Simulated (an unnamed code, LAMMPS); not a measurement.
# Glassy 72SiO2-20Al2O3-4ZnO-4BaO (mol %) (83 atoms): where an added charge goes, part 2 of 4

Aim: add and remove one electron in glassy 72SiO2-20Al2O3-4ZnO-4BaO (mol %) (83 atoms), with atoms held and relaxed, and read trapping energy and localisation.

unnamed code; Kohn-Sham DFT, PBE, PAW (set soft_2), plane waves.

The cell: 18 Si, 10 Al, 1 Zn, 1 Ba and 53 O. The quench rate of 20 K/ps far exceeds what a furnace or splat quench reaches. The starting topology of bonds comes from the classical model. Sampling is at Γ alone, for a cell whose shortest periodic width is 10 Å. No spin–orbit coupling is included.

So far. Step 2 (Single point at the start): The r.m.s. force at the start is 0.78 eV/Å. Step 3 (Relaxation): The relaxation converged after 12 steps, 3.32 eV below its start, with a largest force component of 0.032 eV/Å.

## 4. Single point at the relaxed geometry

One more single point at the end of the walk gives the fuller output and checks the residual forces.

File input.yaml:

```yaml
crystal:
  lattice:
    - [10.21058, 0.0, 0.0]
    - [0.0, 10.21058, 0.0]
    - [0.0, 0.0, 10.21058]
  atoms:
    - { symbol: Si, position: [0.42007, 0.0051, 0.97706] }
    - { symbol: Si, position: [0.85949, 0.60815, 0.56192] }
    - { symbol: Si, position: [0.52443, 0.18099, 0.17532] }
    - { symbol: Si, position: [0.15829, 0.64784, 0.54057] }
    - { symbol: Si, position: [0.13179, 0.42895, 0.99074] }
    - { symbol: Si, position: [0.38, 0.54979, 0.09293] }
    [... 71 atom lines left out ...]
    - { symbol: O, position: [0.05495, 0.51878, 0.88445] }
    - { symbol: O, position: [0.29301, 0.33675, 0.43815] }
    - { symbol: O, position: [0.84272, 0.76653, 0.58701] }
    - { symbol: O, position: [0.49404, 0.50541, 0.45414] }
    - { symbol: O, position: [0.9633, 0.88456, 0.37606] }
    - { symbol: O, position: [0.02822, 0.01287, 0.93228] }
kpoints:
  mp_grid: { grid: [1, 1, 1] }
hamiltonian:
  xc: pbe
scf:
  occupations: { method: gaussian, width: 0.025 }
output:
  forces: true
  stress: true
  populations: true
  dos:
    method: { smearing: { sigma: 0.1 } }
    de: 0.1
    projected: { site_lists: { Al: [Al], Ba: [Ba], O: [O], Si: [Si], Zn: [Zn] } }
  eigenvalues: true
  write_density: true
  write_potential: true
  volumetric_format: npy
```

The run is started by

```console
dft run input.yaml --threads 4 --pin off --max-ram 8192MiB --backend cpu --events-out ev --progress --plain --runs-dir out
```

Numbers of over 12 decimals in the logs are rounded to 6 here.

Output:

```text
[...]
Crystal: 83 atoms, lattice volume = 1064.514 Å³
Basis set: ecut = 420 eV, 20815 PW (Γ), exchange–correlation on 144×144×144 points (8 copies of the dense FFT grid, shifted against one another)
Bands: 304, of which v1, the nominal top of the filled ones, is band 221 counted from 1 (220 counted from 0)
Symmetry: 1 space group operations
[...]
k-points: 1
[...]
SCF iter   1: F=—  HF=-56257.333312 eV  |F-HF|=—  |Δ(HF+E_count)|=         —  Δρ=1.92e-3  dr2=3.97e-2  ethr=1.77e-3  ⟨swp⟩=6.0  Hψ=1364  notcnv=0  defer=62
[...]
SCF iter   9: F=-56257.356656 eV  HF=-56257.356656 eV  |F-HF|=4.86e-9  |Δ(HF+E_count)|=   1.04e-8  Δρ=1.17e-6  dr2=1.39e-8  ethr=2.26e-11  ⟨swp⟩=20.0  Hψ=2982  notcnv=0
SCF 1 converged in 9 iterations: F = -56257.356656 eV  dr2 = 1.39e-8
[...]
SCF converged after 9 iterations
Free energy (F): -56257.356656 eV
[...]
Internal energy: -56257.356656 eV  (E = F + TS)
E sigma→0 (E₀):  -56257.356656 eV
Fermi energy:    5.810985 eV
[...]
--- Forces (eV/Å), atoms counted from 1 ---
  atom   1  Si     0.00131341    -0.01575340     0.00268791
  atom   2  Si    -0.01099793    -0.00366205     0.02660804
  atom   3  Si     0.00747884    -0.01174899     0.00225772
  atom   4  Si    -0.01166479     0.00008719    -0.00064541
  atom   5  Si    -0.01051748     0.01000288    -0.00260279
  atom   6  Si     0.02912819    -0.01013476    -0.02562575
  atom   7  Si     0.00399127    -0.01297455    -0.00421903
  atom   8  Si    -0.01247565     0.00622403     0.00418061
  atom   9  Si    -0.00404060    -0.00665533    -0.01377766
  atom  10  Si    -0.00356999    -0.00115966    -0.01648737
  atom  11  Si    -0.00308479    -0.01471856     0.00162342
  atom  12  Si     0.01721095     0.01016391    -0.01662486
  atom  13  Si     0.00136100    -0.00393613    -0.00856095
  atom  14  Si    -0.00265535     0.00010620    -0.00427716
[...]
atom  82  O      0.00042539     0.00300087     0.00109050
  atom  83  O      0.00537911     0.00971599    -0.00428572
  max |Σ_I F_I| component: 4.76e-5 eV/Å
--- Stress (GPa, compression-positive) ---
        2.383826       0.757788       0.950111
        0.757798       1.278705       0.671150
        0.950117       0.671154       3.437437
  P = ⅓ Tr σ = 2.3667 GPa (23.667 kbar)
--- Band table (eV) ---
[...]
--- Löwdin populations: 83 sites ---
  site symbol       q [e]
     0     Si      2.2253
     1     Si      2.2562
     2     Si      2.2422
[...]
82      O      6.8599
  spilling = 0.011873 (of n_electrons = 442.000000)
```

The job ended after 13 s (4 threads of AMD EPYC 7R32 (Zen 2), shared host; peak memory 1.4 GiB; 47 s of CPU time).

Numbers from this run:

* free energy: -56257.3567 eV
* free energy per atom: -677.7995 eV/atom
* SCF cycles: 9
* pressure: 2.367 GPa
* r.m.s. force component: 0.00916 eV/Å
* longest force: 0.0401 eV/Å
* Fermi energy: 5.811 eV
* gap (highest filled to lowest empty level): 4.059 eV
* spilling of the projection: 0.01187

Löwdin charges by element and coordination (they lack the spilled electrons, 0.063 e an atom on average):

```tsv
element	coordination	atoms	mean charge (e)	spread	least	most
Al	all	10	1.36	0.0241	1.31	1.40
Al	4	9	1.36	0.0254	1.31	1.40
Al	5	1	1.36	0	1.36	1.36
Ba	all	1	1.89	0	1.89	1.89
O	all	53	-0.817	0.0456	-0.943	-0.762
O	2	34	-0.797	0.0323	-0.887	-0.762
O	3	19	-0.853	0.044	-0.943	-0.785
Si	all	18	1.75	0.0227	1.71	1.78
Zn	all	1	1.53	0	1.53	1.53
```

States in the cell by windows of 1 eV, zero at the Fermi level; the larger projections on atomic orbitals stand beside the total:

```tsv
from (eV)	to (eV)	total	O p	Si p
-18	-17	1.5	0.0	0.0
-17	-14	0.0	0.0	0.0
-14	-13	6.0	0.1	0.0
-13	-12	0.0	0.0	0.0
-12	-11	6.1	4.0	0.2
-11	-10	10.5	7.1	0.6
-10	-9	14.8	10.5	1.3
-9	-8	23.3	17.5	3.4
-8	-7	32.1	22.7	3.3
-7	-6	40.7	28.8	3.0
-6	-5	51.9	44.2	2.3
-5	-4	59.4	54.5	1.3
-4	-3	59.3	55.9	0.8
-3	-2	29.6	28.2	0.2
-2	-1	0.4	0.4	0.0
-1	1	0.0	0.0	0.0
1	2	1.0	0.0	0.0
2	3	1.0	0.0	0.0
3	4	10.4	0.8	0.9
4	5	14.2	1.4	1.6
```

Between -26 and -18 eV lie 105 more states.

The levels nearest the highest filled one (over half full), pooled over k-points and spins:

```tsv
level less the highest filled one (eV)	occupation
-0.554	2
-0.466	2
-0.416	2
-0.276	2
-0.235	2
0	2
4.06	0
5.57	0
5.69	0
5.78	0
5.84	0
5.95	0
```

Electrostatic potential energy in the ac plane at fractional y = 0.590, with atoms of Si and Al and Zn and O within 0.2 Å of it. With pseudopotentials it is smooth inside the atoms' cores, unlike the true potential.

Ten even steps from '_' (-39 eV) to '@' (10 eV), each cell a mean:
```
@@@@@@@@@@@@@@@@@@@@@@%%@@@@@@%%@@@@@@@@@@@@%%##****##%%@@
@@%%%%%%@@@@@@@@@@@@@@@@@@@@@@@@@@@@@@@@@@@@##--....--##@@
%%######%%%%@@@@@@@@@@@@@@%%@@@@@@@@@@@@@@%%**::____::**%%
%%##******%%%%@@@@@@@@%%%%####%%%%@@@@@@@@@@##--....--##@@
@@%%##**##%%@@@@@@@@%%%%**++++**%%%%@@@@@@@@%%##++++##%%@@
@@%%%%%%%%%%%%@@@@@@%%##++====++##%%@@@@@@@@@@@@%%@@@@@@@@
@@@@@@@@##::..==@@@@%%##**====**##%%@@@@@@@@@@@@%%%%@@@@@@
@@@@@@@@**____::%%@@@@%%########%%@@@@@@@@@@@@%%####%%@@@@
@@@@@@%%##==--**@@@@@@@@%%%%%%%%@@@@@@@@@@@@%%##====**%%@@
##%%%%##++++##%%@@@@@@@@@@@@@@@@@@@@@@@@@@@@##--____..**##
__::++==..::++%%@@@@@@@@@@@@@@@@@@@@@@@@@@%%##::______==::
____==++::--**%%@@@@@@@@@@@@@@%%%%####%%##======....--++..
--++%%##****--::==%%@@@@@@@@%%##==::--**::____==######%%**
@@@@@@@@@@**..____**%%@@@@@@%%++..____--==..::**@@@@@@@@@@
@@@@@@@@@@%%--..--##%%%%@@@@%%**::__..++##%%%%@@@@@@@@@@@@
@@@@@@@@@@@@@@%%%%%%%%%%@@@@@@%%**++**##@@@@@@@@@@@@@@@@@@
@@@@@@@@@@@@@@@@@@@@@@@@@@@@@@@@%%##%%@@@@@@@@@@@@@@%%**##
%%@@@@@@@@@@@@@@@@@@@@@@@@@@@@@@%%####@@@@@@@@@@@@%%**==++
%%@@@@@@@@@@@@@@@@@@@@@@@@@@@@@@@@%%##%%%%@@@@@@@@%%##++**
%%@@@@@@@@@@@@@@@@%%##**##%%@@@@%%##++++++##%%@@@@%%######
@@@@@@@@@@@@@@@@%%**::..--##%%@@##++**##****%%@@@@@@%%%%%%
@@@@@@@@@@@@@@@@##==____..**%%%%##++**##**++%%@@@@@@@@@@@@
@@@@@@@@@@@@@@@@%%++....--****==****++++++##%%@@@@@@@@@@@@
@@@@@@@@@@@@@@@@@@%%****##%%**==**%%%%##%%%%@@@@@@@@@@@@@@
```
Columns run along a (10.2 Å; values clipped at the 3rd and 97th percentile), rows up along c (10.2 Å). Atoms in or near the plane, at fractional coordinates: Si at (0.86, 0.56), Al at (0.66, 0.11), Zn at (0.85, 0.88), O at (0.25, 0.42), O at (0.01, 0.52), O at (0.21, 0.69).

Valence density in the ac plane at fractional y = 0.590, with atoms of Si and Al and Zn and O within 0.2 Å of it. It is the smooth field of the valence electrons, not physical close to the nuclei.

Ten steps, logarithmic in the rise over the least value, from '0' (0 e/Å³) to '9' (24 e/Å³), each cell a mean:
```
01100000110001232100111122100
12211000000000010000011477411
23321000000000000000002599621
23321000000001100000001477411
11111110000122211000000122100
00012332100123321000000111100
00013565210122221000001232100
00014675310011110000001233100
11113554200000000000001232111
33212222100000000000001111123
65421111000000000000122210235
76421222210001111112344321246
54211355521012222113566421124
21101367641112222113465310011
00001356531001121112232100000
10000123210000011221110000111
20000000000000012332000001333
21000000000000012332100002344
21000000001100012322100011233
10000000011110001111111111111
00000000112111111100011111000
00000000121112222100011110000
00000000111123444210010000000
00000000111112454211110000000
```
Columns run along a (10.2 Å), rows up along c (10.2 Å). Atoms in or near the plane, at fractional coordinates: Si at (0.86, 0.56), Al at (0.66, 0.11), Zn at (0.85, 0.88), O at (0.25, 0.42), O at (0.01, 0.52), O at (0.21, 0.69).

Between filled and empty levels lie 4.06 eV (at Γ alone); a semilocal functional tends to put such gaps too low. In a disordered cell it changes from sample to sample, and tail or defect levels can set it. Mean Löwdin charges: Al +1.36, Ba +1.89, O -0.82, Si +1.75, Zn +1.53 e (they miss 1.2 % of the electrons, so they add up to more than the cell's charge).

## 5. An extra electron, atoms held

The electron count changes by one with the atoms held: a vertical process, on a uniform background, with spin and a narrow Fermi–Dirac smearing. Its energy against the neutral cell hangs on the program's zero of potential.

File input.yaml:

```yaml
crystal:
  lattice:
    - [10.21058, 0.0, 0.0]
    - [0.0, 10.21058, 0.0]
    - [0.0, 0.0, 10.21058]
  atoms:
    [... the 83 atom lines of step 4 ...]
total_charge: -1
kpoints:
  mp_grid: { grid: [1, 1, 1] }
hamiltonian:
  xc: pbe
scf:
  occupations: { method: fermi_dirac, width: 0.01 }
  lower_state_search: "off"
output:
  forces: true
  stress: true
  populations: true
  dos:
    method: { smearing: { sigma: 0.08 } }
    de: 0.1
    projected: { site_lists: { Al: [Al], Ba: [Ba], O: [O], Si: [Si], Zn: [Zn] } }
  eigenvalues: true
  write_density: true
  write_potential: true
  volumetric_format: npy
magnetization:
  spin_polarized: true
  initial_magnetization: 1
```

Output:

```text
[...]
Crystal: 83 atoms, lattice volume = 1064.514 Å³
Basis set: ecut = 420 eV, 20815 PW (Γ), exchange–correlation on 144×144×144 points (8 copies of the dense FFT grid, shifted against one another)
Bands: 305, of which v1, the nominal top of the filled ones, is band 222 counted from 1 (221 counted from 0)
Symmetry: 1 space group operations
[...]
k-points: 1
[...]
Starting moments: Σ|m| = 1 μB on 83 of 83 sites
[...]
SCF iter   1: F=—  HF=-56295.326266 eV  |F-HF|=—  |Δ(HF+E_count)|=         —  Δρ=5.84e-2 (↑5.79e-2 ↓5.84e-2)  dr2=1.55e2  dr2_m=5.87e-2  M=1.000 μB ∫|m|=1.025 μB  β_m=1.00  ethr=3.10e-3  ⟨swp⟩=9.0  Hψ=3486  notcnv=0  defer=124
[...]
spin=Collinear: Resta preconditioning applied to the charge; magnetization (m = ρ↑ − ρ↓) channel mixes plain (no charge-response kernel on spin).
SCF iter   2: F=—  HF=-56260.220166 eV  |F-HF|=—  |Δ(HF+E_count)|=         —  Δρ=2.79e-2 (↑2.79e-2 ↓2.78e-2)  dr2=4.29e1  dr2_m=2.47e-2  M=1.000 μB ∫|m|=1.095 μB  β_m=0.30  ethr=3.10e-3  ⟨swp⟩=3.0  Hψ=1381  notcnv=0  defer=155
[...]
SCF iter   8: F=—  HF=-56249.518654 eV  |F-HF|=—  |Δ(HF+E_count)|=   9.21e-3  Δρ=5.24e-4 (↑5.24e-4 ↓5.12e-4)  dr2=2.71e-3  dr2_m=1.90e-3  M=0.907 μB ∫|m|=0.953 μB  β_m=0.30  ethr=1.90e-6  ⟨swp⟩=3.0  Hψ=929  notcnv=0  defer=150
[...]
spin-set hold released at iteration 8 (site moments contracting): the magnetisation degrees of freedom join the quasi-Newton model from the next iteration; the mixer history was flushed
SCF iter   9: F=—  HF=-56249.522119 eV  |F-HF|=—  |Δ(HF+E_count)|=   3.46e-3  Δρ=3.92e-4 (↑3.92e-4 ↓3.66e-4)  dr2=1.43e-3  dr2_m=1.07e-3  M=0.901 μB ∫|m|=0.946 μB  β_m=0.65  ethr=6.11e-7  ⟨swp⟩=2.0  Hψ=920  notcnv=0  defer=150
SCF iter  10: F=—  HF=-56249.527427 eV  |F-HF|=—  |Δ(HF+E_count)|=   5.31e-3  Δρ=1.04e-4 (↑1.04e-4 ↓8.66e-5)  dr2=2.74e-4  dr2_m=2.51e-5  M=0.878 μB ∫|m|=0.922 μB  β_m=0.65  ethr=3.24e-7  ⟨swp⟩=3.0  Hψ=1271  notcnv=0  defer=150
[...]
SCF iter  16: F=-56249.528649 eV  HF=-56249.528649 eV  |F-HF|=2.50e-8  |Δ(HF+E_count)|=   1.47e-7  Δρ=6.92e-7 (↑6.92e-7 ↓6.13e-7)  dr2=1.44e-8  dr2_m=2.03e-9  M=0.855 μB ∫|m|=0.897 μB  β_m=0.90  ethr=1.82e-11  ⟨swp⟩=6.5  Hψ=3444  notcnv=0
SCF iter  17: F=-56249.528649 eV  HF=-56249.528649 eV  |F-HF|=8.25e-9  |Δ(HF+E_count)|=   4.16e-8  Δρ=6.49e-7 (↑6.48e-7 ↓6.49e-7)  dr2=1.33e-8  dr2_m=2.36e-10  M=0.855 μB ∫|m|=0.897 μB  ethr=3.24e-12  ⟨swp⟩=6.5  Hψ=3585  notcnv=0
SCF 1 converged in 17 iterations: F = -56249.528649 eV  dr2 = 1.33e-8
[...]
SCF converged after 17 iterations
Magnetization: 0.8549 μB (221.9275 up, 221.0725 down)
Absolute magnetization: 0.8965 μB (∫|ρ↑−ρ↓|, with the PAW one-centre terms)
[...]
Per-site moments (μB) at R_I (Å): [(0.0011104, 0.662307), (0.00149258, 0.666992), (0.00121473, 0.663988), (0.000942488, 0.664703), (0.00114326, 0.660669), [...]
Free energy (F): -56249.528649 eV
[...]
Internal energy: -56249.523446 eV  (E = F + TS)
E sigma→0 (E₀):  -56249.526048 eV
Entropy (-TS):   -0.005203 eV (-0.063 meV/atom)
Fermi energy:    7.841919 eV
[...]
Σ components = -56249.528649   (vs F -56249.528649, Δ=0.00e0)
--- Forces (eV/Å), atoms counted from 1 ---
  atom   1  Si    -0.00283377    -0.01649181    -0.07948131
  atom   2  Si    -0.01808664    -0.14698742     0.28116237
  atom   3  Si     0.05672211     0.08453585    -0.04376507
  atom   4  Si    -0.09271798    -0.00666189     0.18421235
[...]
atom  83  O     -0.00058359    -0.00005993     0.08901722
  max |Σ_I F_I| component: 3.29e-5 eV/Å
--- Stress (GPa, compression-positive) ---
        2.915922       0.732482       0.861182
        0.732492       1.801353       0.677364
        0.861187       0.677369       3.813742
  P = ⅓ Tr σ = 2.8437 GPa (28.437 kbar)
--- Band table (eV) ---
[...]
--- Löwdin populations: 83 sites ---
  site symbol       q [e]    m [muB]
     0     Si      2.2402     0.0105
     1     Si      2.2713     0.0124
     2     Si      2.2566     0.0100
[...]
82      O      6.8652     0.0062
  spilling = 0.011973 (of n_electrons = 443.000000)
```

It took 38 s on 4 threads; peak memory 2.1 GiB; 2.4 min of CPU time.

An extra electron, atoms held: the energy stands 7.83 eV above that of the reference, with a moment of 0.85 μB.

The levels nearest the highest filled one (over half full), pooled over k-points and spins:

```tsv
level less the highest filled one (eV)	occupation
-4.17	1
-3.98	1
-3.97	1
0	0.927
0.051	0.073
1.53	0
1.57	0
1.65	0
```

Spin density in the ac plane at fractional y = 0.590, with atoms of Si and Al and Zn and O within 0.2 Å of it.

Ten even steps from '_' (-9.35 × 1e-3 e/Å³) to '@' (9.27 × 1e-3 e/Å³), each cell a mean:
```
++++++++****++++++++++++++++++++++++++++++++**%%@@@@@@%%**
++++++++******++++++++++++++++++++++++++++**%%%%++++####++
++++==++**##****++++++++++++++++++++++++**##@@##____**##++
==++==++********++++++++++++++++++++******%%@@##====####++
++++++++++++++++++++++++++++++++++++******######****##**++
++++++++++++++++++++++++++++++++++++**********++++++++++++
++++++++++####====++++++++++++++++********++++======++++++
++++++++++%%**====++++++++++++++++++****++++++======++++++
++++++++==++++==++++++++++++++++++++++++++++++++++++++++++
++++++++++++++++++++++++++++++++++++++++++++++**++++++++++
@@**++++++++++++++++++++++++++++++++++++++++++++++++++++##
##++++++++++++++++++++++++++++++++++++++++****++++++++++**
====++++++++++****++++++++++++++++++++==++%%%%++++++++++==
++++++++++++++####++++++++++++++++++++++==++++++++++++++++
++++++++++++==++++++++++++++++++++++++++++====++++++++++++
++++++++++++++++++++++++++++++++++++++++++++++++++++++++++
++++++++++++++++++++++++++++++++++++++++++++++++++++++++++
++++++++++++++++++++++++++++++++++++++++++++++++++++++++++
++++++++++++++++++++++++++++++++++++++++++++++++++++++++++
++++++++++++++++++++++++++++++++++++++++++++++++++++++++++
++++++++++++++++++++++++++++++++++++++++++++++++++++++**++
++++++++++++++++++++++++++++++++++++++++++++++++++++******
++++++++++++++++++++++++++++++++++++++++++++++******##****
++++++++++++++++++++++++++++++++++++++++++++**##%%%%%%##**
```
Columns run along a (10.2 Å), rows up along c (10.2 Å). Atoms in or near the plane, at fractional coordinates: Si at (0.86, 0.56), Al at (0.66, 0.11), Zn at (0.85, 0.88), O at (0.25, 0.42), O at (0.01, 0.52), O at (0.21, 0.69).

[end of part 2 of 4]

[Logs are printed without paths, hosts, clocks, repeated set-up lines and the standing remarks that a program may print on its own settings, such as how far it seeks lower states.]

[Hosts, paths, dates, database ids (printed as entryN), source tags and the programs' standing remarks are cut or masked in the printed files.]
